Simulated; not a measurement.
# Scatterers in a linear Ni chain, part 4 of 7

Aim: how strongly do single defects scatter electrons in this chain?

DFT LDA, plane waves, PAW; relaxation of a chain's period (the session's first sound run).

So far, conductance of the junction (G₀): step 5 (transmission between the leads, 14 atoms, defect one Ni …) 1.22.

**7. Relaxing the junction, 16 atoms, defect HH set into the chain**

This step: DFT LDA, plane waves, PAW; relaxation of a junction in a chain, ends held.

System of this step: linear Ni chain, HH set into the chain. The cell holds 16 atoms: 14 Ni and 2 H. Cell: a = 7.500 Å, b = 7.500 Å, c = 30.873 Å, α = 90.0°, β = 90.0°, γ = 90.0°. Regions: held atoms, 7 atoms (7 Ni); free atoms, 9 atoms (7 Ni and 2 H). Vacuum lies along a and b. The structure's axis is c.

9 atoms at the defect are free to relax, while 7 stay where the perfect chain has them, so that the ends still repeat as a lead.

File input.yaml:

```yaml
crystal:
  lattice:
    - [7.5, 0.0, 0.0]
    - [0.0, 7.5, 0.0]
    - [0.0, 0.0, 30.8728095691]
  atoms:
    - { symbol: Ni, position: [0.5, 0.5, 0.0], spin: 1.06 }
    - { symbol: Ni, position: [0.5, 0.5, 0.067984487], spin: 1.06 }
    - { symbol: Ni, position: [0.5, 0.5, 0.135968973], spin: 1.06 }
    - { symbol: Ni, position: [0.5, 0.5, 0.20395346], spin: 1.06 }
    - { symbol: Ni, position: [0.5, 0.5, 0.271937947], spin: 1.06 }
    - { symbol: Ni, position: [0.5, 0.5, 0.339922434], spin: 1.06 }
    - { symbol: Ni, position: [0.5, 0.5, 0.40790692], spin: 1.06 }
    - { symbol: Ni, position: [0.5, 0.5, 0.475891407], spin: 1.06 }
    - { symbol: Ni, position: [0.5, 0.5, 0.59209308], spin: 1.06 }
    - { symbol: Ni, position: [0.5, 0.5, 0.660077566], spin: 1.06 }
    - { symbol: Ni, position: [0.5, 0.5, 0.728062053], spin: 1.06 }
    - { symbol: Ni, position: [0.5, 0.5, 0.79604654], spin: 1.06 }
    - { symbol: Ni, position: [0.5, 0.5, 0.864031027], spin: 1.06 }
    - { symbol: Ni, position: [0.5, 0.5, 0.932015513], spin: 1.06 }
    - { symbol: H, position: [0.5, 0.5, 0.523587098] }
    - { symbol: H, position: [0.5, 0.5, 0.551119416] }
magnetization:
  spin_polarized: true
kpoints:
  mp_grid: { grid: [1, 1, 2] }
scf:
  occupations: { method: fermi_dirac, width: 0.05 }
hamiltonian:
  xc: lda
relax:
  constraints: [{ sites: [0, 1, 2, 3, 11, 12, 13] }]
  f_tol: 0.03
  max_steps: 40
```

Launch:

```console
> dft run input.yaml --threads 4 --pin off --max-ram 8192MiB --backend cpu --events-out ev --progress --plain --runs-dir out
```

Numbers of over 12 decimals in the logs are rounded to 6 here.

What it wrote:

```text
[...]
Crystal: 16 atoms, lattice volume = 1736.596 Å³
Basis set: ecut = 420 eV, 33951 PW (Γ)
Bands: 162, of which v1, the nominal top of the filled ones, is band 127 counted from 1 (126 counted from 0)
Symmetry: 8 space group operations
[...]
k-points: 2
[...]
Starting moments: Σ|m| = 14.84 μB on 14 of 16 sites
[...]
SCF iter   1: F=—  HF=-80786.878844 eV  |F-HF|=—  |Δ(HF+E_count)|=         —  Δρ=2.75e-2 (↑2.75e-2 ↓1.26e-2)  dr2=2.19e1  dr2_m=2.11e0  M=17.385 μB ∫|m|=17.494 μB  β_m=0.30  ethr=3.10e-3  ⟨swp⟩=7.0  Hψ=2724  notcnv=0  defer=7
[...]
SCF iter  12: F=-80808.587300 eV  HF=-80808.587310 eV  |F-HF|=1.09e-5  |Δ(HF+E_count)|=   1.13e-7  Δρ=1.95e-5 (↑3.14e-6 ↓1.95e-5)  dr2=1.17e-5  dr2_m=1.55e-6  M=15.127 μB ∫|m|=15.508 μB  ethr=1.30e-9  ⟨swp⟩=2.0  Hψ=1738  notcnv=0
SCF 1 converged in 12 iterations: F = -80808.587300 eV  dr2 = 1.17e-5
[...]
relax step   1: F+E_penalty+E_count = -80808.58729951 eV  Δ(F+E_penalty+E_count) = +0.000e0 eV  max|allowed force component| = 4.856e0 eV/Å  Δτ_max = 0.0000 Å  (12 SCF iters, dr2 threshold 2.25e-5 eV, accepted)
[...]
SCF iter   8: F=-80808.974397 eV  HF=-80808.974411 eV  |F-HF|=1.32e-5  |Δ(HF+E_count)|=   4.63e-7  Δρ=2.29e-5 (↑4.19e-6 ↓2.29e-5)  dr2=1.38e-5  dr2_m=1.88e-6  M=15.150 μB ∫|m|=15.558 μB  ethr=5.59e-10  ⟨swp⟩=1.5  Hψ=1719  notcnv=0
SCF 2 converged in 8 iterations: F = -80808.974397 eV  dr2 = 1.38e-5
relax step   2: F+E_penalty+E_count = -80808.97439727 eV  Δ(F+E_penalty+E_count) = -3.871e-1 eV  max|allowed force component| = 2.889e0 eV/Å  Δτ_max = 0.0858 Å  (8 SCF iters, dr2 threshold 1.00e-4 eV, accepted)
SCF iter   1: F=—  HF=-80809.325852 eV  |F-HF|=—  |Δ(HF+E_count)|=         —  Δρ=4.76e-3 (↑3.13e-3 ↓4.76e-3)  dr2=3.81e-1  dr2_m=5.38e-2  M=15.284 μB ∫|m|=15.666 μB  β_m=0.30  ethr=9.26e-4  ⟨swp⟩=5.5  Hψ=2219  notcnv=0  defer=46
[...]
SCF iter   8: F=-80809.246820 eV  HF=-80809.246877 eV  |F-HF|=5.70e-5  |Δ(HF+E_count)|=   7.50e-7  Δρ=4.53e-5 (↑6.44e-6 ↓4.53e-5)  dr2=6.01e-5  dr2_m=8.29e-6  M=15.229 μB ∫|m|=15.657 μB  ethr=1.07e-8  ⟨swp⟩=2.0  Hψ=1985  notcnv=0
SCF 3 converged in 8 iterations: F = -80809.246820 eV  dr2 = 6.01e-5
[...]
relax step   3: F+E_penalty+E_count = -80809.24682029 eV  Δ(F+E_penalty+E_count) = -2.724e-1 eV  max|allowed force component| = 1.778e-1 eV/Å  Δτ_max = 0.1071 Å  (8 SCF iters, dr2 threshold 1.00e-4 eV, accepted)
[...]
relax step   4: F+E_penalty+E_count = -80809.24729634 eV  Δ(F+E_penalty+E_count) = -4.761e-4 eV  max|allowed force component| = 1.457e-1 eV/Å  Δτ_max = 0.0426 Å  (10 SCF iters, dr2 threshold 1.98e-6 eV, accepted)
[...]
relax step   5: F+E_penalty+E_count = -80809.24992833 eV  Δ(F+E_penalty+E_count) = -2.632e-3 eV  max|allowed force component| = 9.560e-3 eV/Å  Δτ_max = 0.0228 Å  (9 SCF iters, dr2 threshold 1.33e-6 eV, accepted)
[...]
SCF iter   3: F=-80809.249929 eV  HF=-80809.249929 eV  |F-HF|=1.64e-8  |Δ(HF+E_count)|=  8.73e-10  Δρ=8.99e-7 (↑1.81e-7 ↓8.99e-7)  dr2=1.74e-8  dr2_m=3.25e-9  M=15.230 μB ∫|m|=15.662 μB  ethr=1.64e-12  ⟨swp⟩=1.8  Hψ=1586  notcnv=0
SCF 6 converged in 3 iterations: F = -80809.249929 eV  dr2 = 1.74e-8
relax step   6: F+E_penalty+E_count = -80809.24992852 eV  Δ(F+E_penalty+E_count) = -1.885e-7 eV  max|allowed force component| = 9.620e-3 eV/Å  Δτ_max = 0.0000 Å  (3 SCF iters, accepted)
SCF converged after 3 iterations
Magnetization: 15.2295 μB (134.6148 up, 119.3852 down)
Absolute magnetization: 15.6638 μB (∫|ρ↑−ρ↓|, with the PAW one-centre terms)
[...]
Per-site moments (μB) at R_I (Å): [(1.061998, 0.865785), (1.060868, 0.865785), (1.057455, 0.865785), (1.045628, 0.849264), (1.036000, 0.845786), (1.047735, 0.838812), (1.067016, 0.838812), (0.760967, 0.641362), (0.760147, 0.641194), (1.067171, 0.838276), (1.051529, 0.838276), (1.035531, 0.844496), (1.051175, 0.865785), (1.061135, 0.865785), (-0.00170542, 0.357166), (-0.00162291, 0.357166)]
Free energy (F): -80809.249929 eV
[...]
Internal energy: -80808.820910 eV  (E = F + TS)
E sigma→0 (E₀):  -80809.035419 eV
Entropy (-TS):   -0.429019 eV (-26.814 meV/atom)
Fermi energy:    -3.137607 eV
[...]
--- Forces (eV/Å), atoms counted from 1 ---
  atom   1  Ni     0.00000000     0.00000000     0.01924915
  atom   2  Ni    -0.00000000     0.00000000    -0.03732308
  atom   3  Ni     0.00000000     0.00000000    -0.00159126
  atom   4  Ni    -0.00000000     0.00000000    -0.53944207
  atom   5  Ni    -0.00000000     0.00000000     0.00055257
  atom   6  Ni     0.00000000     0.00000000    -0.00233608
  atom   7  Ni     0.00000000     0.00000000    -0.00084857
  atom   8  Ni    -0.00000000     0.00000000     0.00215148
  atom   9  Ni     0.00000000     0.00000000     0.00051975
  atom  10  Ni     0.00000000     0.00000000    -0.00088749
  atom  11  Ni     0.00000000     0.00000000     0.00009192
  atom  12  Ni    -0.00000000     0.00000000     0.38044018
  atom  13  Ni    -0.00000000     0.00000000     0.18424399
  atom  14  Ni     0.00000000     0.00000000    -0.00392540
  atom  15  H      0.00000000     0.00000000    -0.00961951
  atom  16  H      0.00000000     0.00000000     0.00869054
  max |Σ_I F_I| component: 3.39e-5 eV/Å
--- Relaxed structure (6 steps of the walk, 6 accepted, 0 SCFs on fresh bases) ---
  F+E_penalty+E_count = -80809.24992852 eV   max|allowed force component| = 9.620e-3 eV/Å
  atoms:
    - { symbol: Ni, position: [0.5, 0.5, 0.0] }
    - { symbol: Ni, position: [0.5, 0.5, 0.067984487] }
    - { symbol: Ni, position: [0.5, 0.5, 0.135969] }
    - { symbol: Ni, position: [0.5, 0.5, 0.20395346] }
    - { symbol: Ni, position: [0.5, 0.5, 0.270641] }
    - { symbol: Ni, position: [0.5, 0.5, 0.337055] }
    - { symbol: Ni, position: [0.5, 0.5, 0.402921] }
    - { symbol: Ni, position: [0.5, 0.5, 0.469032] }
    - { symbol: Ni, position: [0.5, 0.5, 0.597789] }
    - { symbol: Ni, position: [0.5, 0.5, 0.663909] }
    - { symbol: Ni, position: [0.5, 0.5, 0.729734] }
    - { symbol: Ni, position: [0.5, 0.5, 0.796047] }
    - { symbol: Ni, position: [0.5, 0.5, 0.864031] }
    - { symbol: Ni, position: [0.5, 0.5, 0.932016] }
    - { symbol: H, position: [0.5, 0.5, 0.519394] }
    - { symbol: H, position: [0.5, 0.5, 0.547440] }
```

Run time: 87 s. Hardware: 4 threads of AMD EPYC 7B13 (Zen 3), shared host; peak memory 4 GiB; 5.4 min of CPU time.

Step by step:

```
step  energy less that of the first step (eV)  largest force component (eV/Å)
   1                                   0.0000                          4.8565
   2                                  -0.3871                          2.8890
   3                                  -0.6595                          0.1778
   4                                  -0.6600                          0.1457
   5                                  -0.6626                          0.0096
   6                                  -0.6626                          0.0096
```

The run keeps the 8 symmetry operations that it works with, so distortions that break them were not tested.

The atoms that moved most (Å):

```
atom     dx     dy      dz  length
 Ni8  0.000  0.000  -0.212   0.212
 Ni9  0.000  0.000   0.176   0.176
 Ni7  0.000  0.000  -0.154   0.154
 H15  0.000  0.000  -0.129   0.129
Ni10  0.000  0.000   0.118   0.118
 H16  0.000  0.000  -0.114   0.114
 Ni6  0.000  0.000  -0.089   0.089
Ni11  0.000  0.000   0.052   0.052
```

This step gave:

- energy at zero smearing: -80809.0354 eV
- total moment: 15.23 μB
- absolute moment: 15.66 μB

Site moment by atom:

```
atom  site moment (μB)
 Ni1              1.06
 Ni2              1.06
 Ni3              1.06
 Ni4              1.05
 Ni5              1.04
 Ni6              1.05
 Ni7              1.07
 Ni8              0.76
 Ni9              0.76
Ni10              1.07
Ni11              1.05
Ni12              1.04
Ni13              1.05
Ni14              1.06
 H15              0.00
 H16              0.00
```

The largest force component on a free atom ends at 0.010 eV/Å, under the limit of 0.03. The first H ends nearest to Ni at 1.55 Å.

**8. The open system, 16 atoms, defect HH set into the chain**

This step: DFT LDA, plane waves, PAW; transmission of a junction in a chain.

The transmission is computed for this geometry in the same way.

File input.yaml:

```yaml
crystal:
  lattice:
    - [7.5, 0.0, 0.0]
    - [0.0, 7.5, 0.0]
    - [0.0, 0.0, 30.8728095691]
  atoms:
    - { symbol: Ni, position: [0.5, 0.5, 0.0], spin: 1.06 }
    - { symbol: Ni, position: [0.5, 0.5, 0.067984487], spin: 1.06 }
    - { symbol: Ni, position: [0.5, 0.5, 0.135968973], spin: 1.06 }
    - { symbol: Ni, position: [0.5, 0.5, 0.20395346], spin: 1.06 }
    - { symbol: Ni, position: [0.5, 0.5, 0.2706406869], spin: 1.04 }
    - { symbol: Ni, position: [0.5, 0.5, 0.337054814], spin: 1.05 }
    - { symbol: Ni, position: [0.5, 0.5, 0.4029213357], spin: 1.07 }
    - { symbol: Ni, position: [0.5, 0.5, 0.4690319159], spin: 0.76 }
    - { symbol: Ni, position: [0.5, 0.5, 0.5977887311], spin: 0.76 }
    - { symbol: Ni, position: [0.5, 0.5, 0.6639093049], spin: 1.07 }
    - { symbol: Ni, position: [0.5, 0.5, 0.7297336825], spin: 1.05 }
    - { symbol: Ni, position: [0.5, 0.5, 0.79604654], spin: 1.06 }
    - { symbol: Ni, position: [0.5, 0.5, 0.864031027], spin: 1.06 }
    - { symbol: Ni, position: [0.5, 0.5, 0.932015513], spin: 1.06 }
    - { symbol: H, position: [0.5, 0.5, 0.519393934] }
    - { symbol: H, position: [0.5, 0.5, 0.5474398865] }
magnetization:
  spin_polarized: true
kpoints:
  mp_grid: { grid: [1, 1, 4] }
scf:
  occupations: { method: fermi_dirac, width: 0.05 }
hamiltonian:
  xc: lda
output:
  transmission:
    e_range: [-2, 2]
    de: 0.035
    kmesh: [1, 1]
    reduced_basis: true
    leads: [[13, 0]]
  dos: { projected: true, e_range: [-4, 3] }
  write_potential: true
  write_density: true
  volumetric_format: npy
```

What it wrote:

```text
[...]
Crystal: 16 atoms, lattice volume = 1736.596 Å³
Basis set: ecut = 420 eV, 33951 PW (Γ)
Bands: 161, of which v1, the nominal top of the filled ones, is band 127 counted from 1 (126 counted from 0)
Symmetry: 8 space group operations
[...]
k-points: 3 of 4 (time reversal used)
[...]
Starting moments: Σ|m| = 14.22 μB on 14 of 16 sites
[...]
SCF iter   1: F=—  HF=-80788.350137 eV  |F-HF|=—  |Δ(HF+E_count)|=         —  Δρ=3.03e-2 (↑3.03e-2 ↓1.19e-2)  dr2=2.04e1  dr2_m=3.73e0  M=17.940 μB ∫|m|=18.078 μB  β_m=0.30  ethr=3.10e-3  ⟨swp⟩=7.2  Hψ=4143  notcnv=0  defer=15
[...]
SCF iter  15: F=-80809.247874 eV  HF=-80809.247874 eV  |F-HF|=7.01e-8  |Δ(HF+E_count)|=   1.57e-9  Δρ=1.48e-6 (↑9.60e-8 ↓1.48e-6)  dr2=7.36e-8  dr2_m=8.70e-9  M=15.489 μB ∫|m|=15.837 μB  ethr=1.53e-11  ⟨swp⟩=14.2  Hψ=4895  notcnv=0
SCF 1 converged in 15 iterations: F = -80809.247874 eV  dr2 = 7.36e-8
[...]
transmission: 78 of 468 steps passed
transmission: 117 of 468 steps passed
[...]
transmission: 468 of 468 steps passed
SCF converged after 15 iterations
Magnetization: 15.4892 μB (134.7446 up, 119.2554 down)
Absolute magnetization: 15.8384 μB (∫|ρ↑−ρ↓|, with the PAW one-centre terms)
[...]
Per-site moments (μB) at R_I (Å): [(1.070042, 0.865785), (1.068927, 0.865785), (1.065460, 0.865785), (1.054795, 0.849264), (1.041872, 0.845786), (1.056995, 0.838812), (1.075074, 0.838812), (0.768856, 0.641362), (0.767996, 0.641194), (1.075174, 0.838276), (1.060758, 0.838276), (1.041413, 0.844496), (1.060661, 0.865785), (1.069154, 0.865785), (-0.00120207, 0.357166), (-0.00111276, 0.357166)]
Free energy (F): -80809.247874 eV
[...]
Internal energy: -80808.816876 eV  (E = F + TS)
E sigma→0 (E₀):  -80809.032375 eV
Entropy (-TS):   -0.430998 eV (-26.937 meV/atom)
Fermi energy:    -3.155677 eV
[...]
--- Band table (eV; the first three rows and the last of 6) ---
  k-point 0 ↑: bands = [... 123 lower, -4.0608, -3.9881, -3.9582, -3.9582, -3.7936, -3.7656, -3.7656, -3.7419, ... 30 higher]
  k-point 1 ↑: bands = [... 123 lower, -4.0614, -3.9717, -3.9717, -3.9704, -3.7978, -3.7582, -3.7562, -3.7562, ... 30 higher]
  k-point 2 ↑: bands = [... 123 lower, -4.0621, -3.9858, -3.9858, -3.9079, -3.8675, -3.7650, -3.7469, -3.7469, ... 30 higher]
  k-point 2 ↓: bands = [... 123 lower, -3.1156, -3.1149, -2.9179, -2.8823, -2.8823, -2.7711, -2.7104, -2.6073, ... 30 higher]
--- Transmission ---
  basis      : 497 plane waves across, 39 finite elements along
  points     : 1, standing for a mesh of 1 x 1
[...]
filled         : 1.2 meV over the level at which it is neutral
    channels       : 1.000000e0 up, 6.000000e0 down
[...]
junction   : crystal 0 to crystal 0, 0.36 to 29.13 Å
    transmission   : 6.349146e-1 up, 1.064751e0 down
[...]
conductance    : 1.1681e14 S/m² at 300 K (1.1726e14 on every other energy)
[...]
resistance     : 4.7629e-3 Ω µm² beyond half of each lead's own
```

Run time: 1.9 min. Hardware: 4 threads; peak memory 4.7 GiB.

Numbers from this step:

- energy at zero smearing: -80809.0324 eV
- total moment: 15.49 μB
- absolute moment: 15.84 μB
- transmission at the energy nearest the Fermi level, spin up: 0.6349
- transmission at the energy nearest the Fermi level, spin down: 1.065
- step of the lead's Hamiltonian: 13.1 meV
- conductance of the junction: 0.8480 G₀

Transmission against energy, zero at the Fermi level:

```
energy (eV)  spin up  spin down
     -2.000     0.83      0.734
     -1.965    0.922      0.743
     -1.895    0.754      0.760
     -1.790    0.784      0.784
     -1.685    0.820      0.806
     -1.615    0.848      0.820
     -1.510    0.897      0.852
     -1.475    0.915      0.881
     -1.405    0.952      0.698
     -1.300     1.00      0.840
     -1.195     1.05      0.860
     -1.090     1.09      0.877
     -0.985     1.10      0.888
     -0.915     1.09      0.895
     -0.810     1.02      0.907
     -0.705    0.921      0.924
     -0.600     1.01      0.943
     -0.495    0.895      0.963
     -0.390    0.494      0.985
     -0.285    0.546       1.01
     -0.215    0.573       1.03
     -0.110    0.607       1.05
     -0.040    0.626       1.08
     -0.005    0.635       1.06
      0.100    0.661       1.03
      0.205    0.686      0.992
      0.310    0.712      0.941
      0.415    0.738      0.908
      0.485    0.756      0.921
      0.590    0.781      0.775
      0.695    0.806      0.807
      0.800    0.829      0.741
      0.905    0.850      0.766
      1.010    0.868      0.789
      1.115    0.885      0.812
      1.185    0.895      0.826
      1.290    0.909      0.846
      1.395    0.921      0.866
      1.500    0.931      0.883
      1.605    0.941      0.900
      1.710    0.950      0.915
      1.815    0.958      0.928
      1.885    0.963      0.936
```

The open channels of the lead by energy, zero at the Fermi level:

```
energy (eV)  spin up  spin down
     -2.000        3          3
     -1.895        4          3
     -1.790        4          3
     -1.685        4          3
     -1.615        4          3
     -1.510        6          3
     -1.405        6          3
     -1.300        6          4
     -1.195        6          4
     -1.090        6          4
     -0.985        6          4
     -0.915        4          4
     -0.810        4          4
     -0.705        4          4
     -0.600        4          6
     -0.495        3          6
     -0.390        1          6
     -0.285        1          6
     -0.215        1          6
     -0.110        1          6
     -0.005        1          6
      0.100        1          4
      0.205        1          4
      0.310        1          4
      0.415        1          4
      0.485        1          4
      0.590        1          3
      0.695        1          3
      0.800        1          1
      0.905        1          1
      1.010        1          1
      1.115        1          1
      1.185        1          1
      1.290        1          1
      1.395        1          1
      1.500        1          1
      1.605        1          1
      1.710        1          1
      1.815        1          1
      1.885        1          1
```

Projected DOS an atom over height of the atomic layer and energy from the Fermi level. Layers: Ni Ni Ni Ni Ni Ni Ni Ni H H Ni Ni Ni Ni Ni Ni (hydrogen named only where alone); broadened by a Gaussian of 0.15 eV, since few k-points sample the long cell.

Values in states/eV, 22 rows by 16 columns, each cell a mean:
```
0.23 0.24 0.08 0.20 0.25 0.10 0.17 0.21 0.09 0.09 0.21 0.17 0.10 0.25 0.20 0.08
0.20 0.20 0.12 0.19 0.21 0.11 0.17 0.18 0.08 0.08 0.18 0.17 0.11 0.21 0.18 0.12
0.49 0.50 0.63 0.49 0.60 0.50 0.32 0.35 0.06 0.06 0.35 0.31 0.48 0.56 0.45 0.60
1.00 1.00 1.29 1.25 1.54 1.34 0.94 0.75 0.07 0.07 0.77 0.96 1.34 1.51 1.21 1.27
1.42 1.40 1.19 1.08 1.27 1.49 1.39 1.16 0.06 0.06 1.18 1.43 1.54 1.31 1.11 1.24
2.21 2.21 2.25 2.18 1.72 1.95 2.24 2.87 0.05 0.06 2.84 2.20 1.95 1.76 2.25 2.27
3.13 3.15 3.17 3.32 2.87 2.65 2.48 4.86 0.06 0.06 4.84 2.44 2.59 2.97 3.47 3.11
3.58 3.62 3.43 3.62 3.64 3.09 2.54 3.89 0.05 0.05 3.92 2.57 2.99 3.76 3.75 3.35
4.06 4.10 4.42 3.94 4.72 4.16 4.38 4.08 0.06 0.06 4.20 4.39 4.27 4.75 3.88 4.49
4.32 4.25 4.24 4.04 4.01 4.29 4.26 6.68 0.06 0.06 6.62 4.24 4.25 3.98 4.10 4.19
4.41 4.35 4.22 4.59 3.59 4.07 3.12 5.69 0.06 0.06 5.55 3.07 3.87 3.71 4.82 4.14
4.36 4.43 4.23 4.02 4.32 3.62 4.08 3.39 0.06 0.06 3.47 4.15 3.61 4.52 4.17 4.21
3.39 3.50 3.86 3.21 3.86 3.53 4.13 2.34 0.06 0.06 2.47 4.15 3.66 3.89 3.18 3.94
2.43 2.33 2.20 2.79 1.99 2.54 2.32 1.77 0.05 0.06 1.66 2.19 2.48 1.90 2.79 2.28
2.15 2.03 1.89 2.12 1.40 2.36 1.83 1.42 0.05 0.05 1.30 1.76 2.34 1.30 1.97 1.88
1.14 1.13 1.47 1.11 1.91 2.22 1.86 1.08 0.05 0.05 1.16 2.07 2.29 1.87 0.96 1.38
0.93 1.06 0.87 0.88 1.32 0.70 1.15 0.74 0.04 0.04 0.80 1.24 0.70 1.41 1.03 0.84
1.33 1.34 1.13 1.47 1.01 0.34 1.30 0.61 0.04 0.04 0.57 1.13 0.33 1.00 1.50 1.27
1.40 1.33 1.41 1.12 1.01 1.14 1.50 0.51 0.04 0.04 0.53 1.63 1.43 1.07 1.00 1.47
0.50 0.50 0.72 0.90 1.20 1.74 1.65 0.43 0.03 0.03 0.42 1.62 1.66 0.97 0.71 0.68
0.51 0.55 0.28 0.42 0.48 0.50 0.69 0.25 0.03 0.03 0.24 0.61 0.38 0.38 0.41 0.28
0.54 0.55 0.23 0.13 0.16 0.24 0.34 0.14 0.02 0.02 0.14 0.34 0.24 0.16 0.15 0.25
```
Columns: height of the atomic layer (Å) from 0 to 28.8 (not evenly spaced); rows upwards: energy from the Fermi level (eV) from -3.98 to 1.47.

Site moment by atom:

```
atom  site moment (μB)
 Ni1              1.07
 Ni2              1.07
 Ni3              1.07
 Ni4              1.05
 Ni5              1.04
 Ni6              1.06
 Ni7              1.08
 Ni8              0.77
 Ni9              0.77
Ni10              1.08
Ni11              1.06
Ni12              1.04
Ni13              1.06
Ni14              1.07
 H15              0.00
 H16              0.00
```

The conductance is 0.848 G₀, with 1 spin-up and 6 spin-down channels open in the lead. The lead's Hamiltonian steps by 13.1 meV, which the program lets pass, though it counts in the error estimate.

(Part 4 of 7 ends here.)

[Logs are printed without paths, hosts, clocks, repeated set-up lines and the standing remarks that a program may print on its own settings, such as how far it seeks lower states.]

[Hosts, paths, dates, database ids (printed as entryN), source tags and the programs' standing remarks are cut or masked in the printed files.]
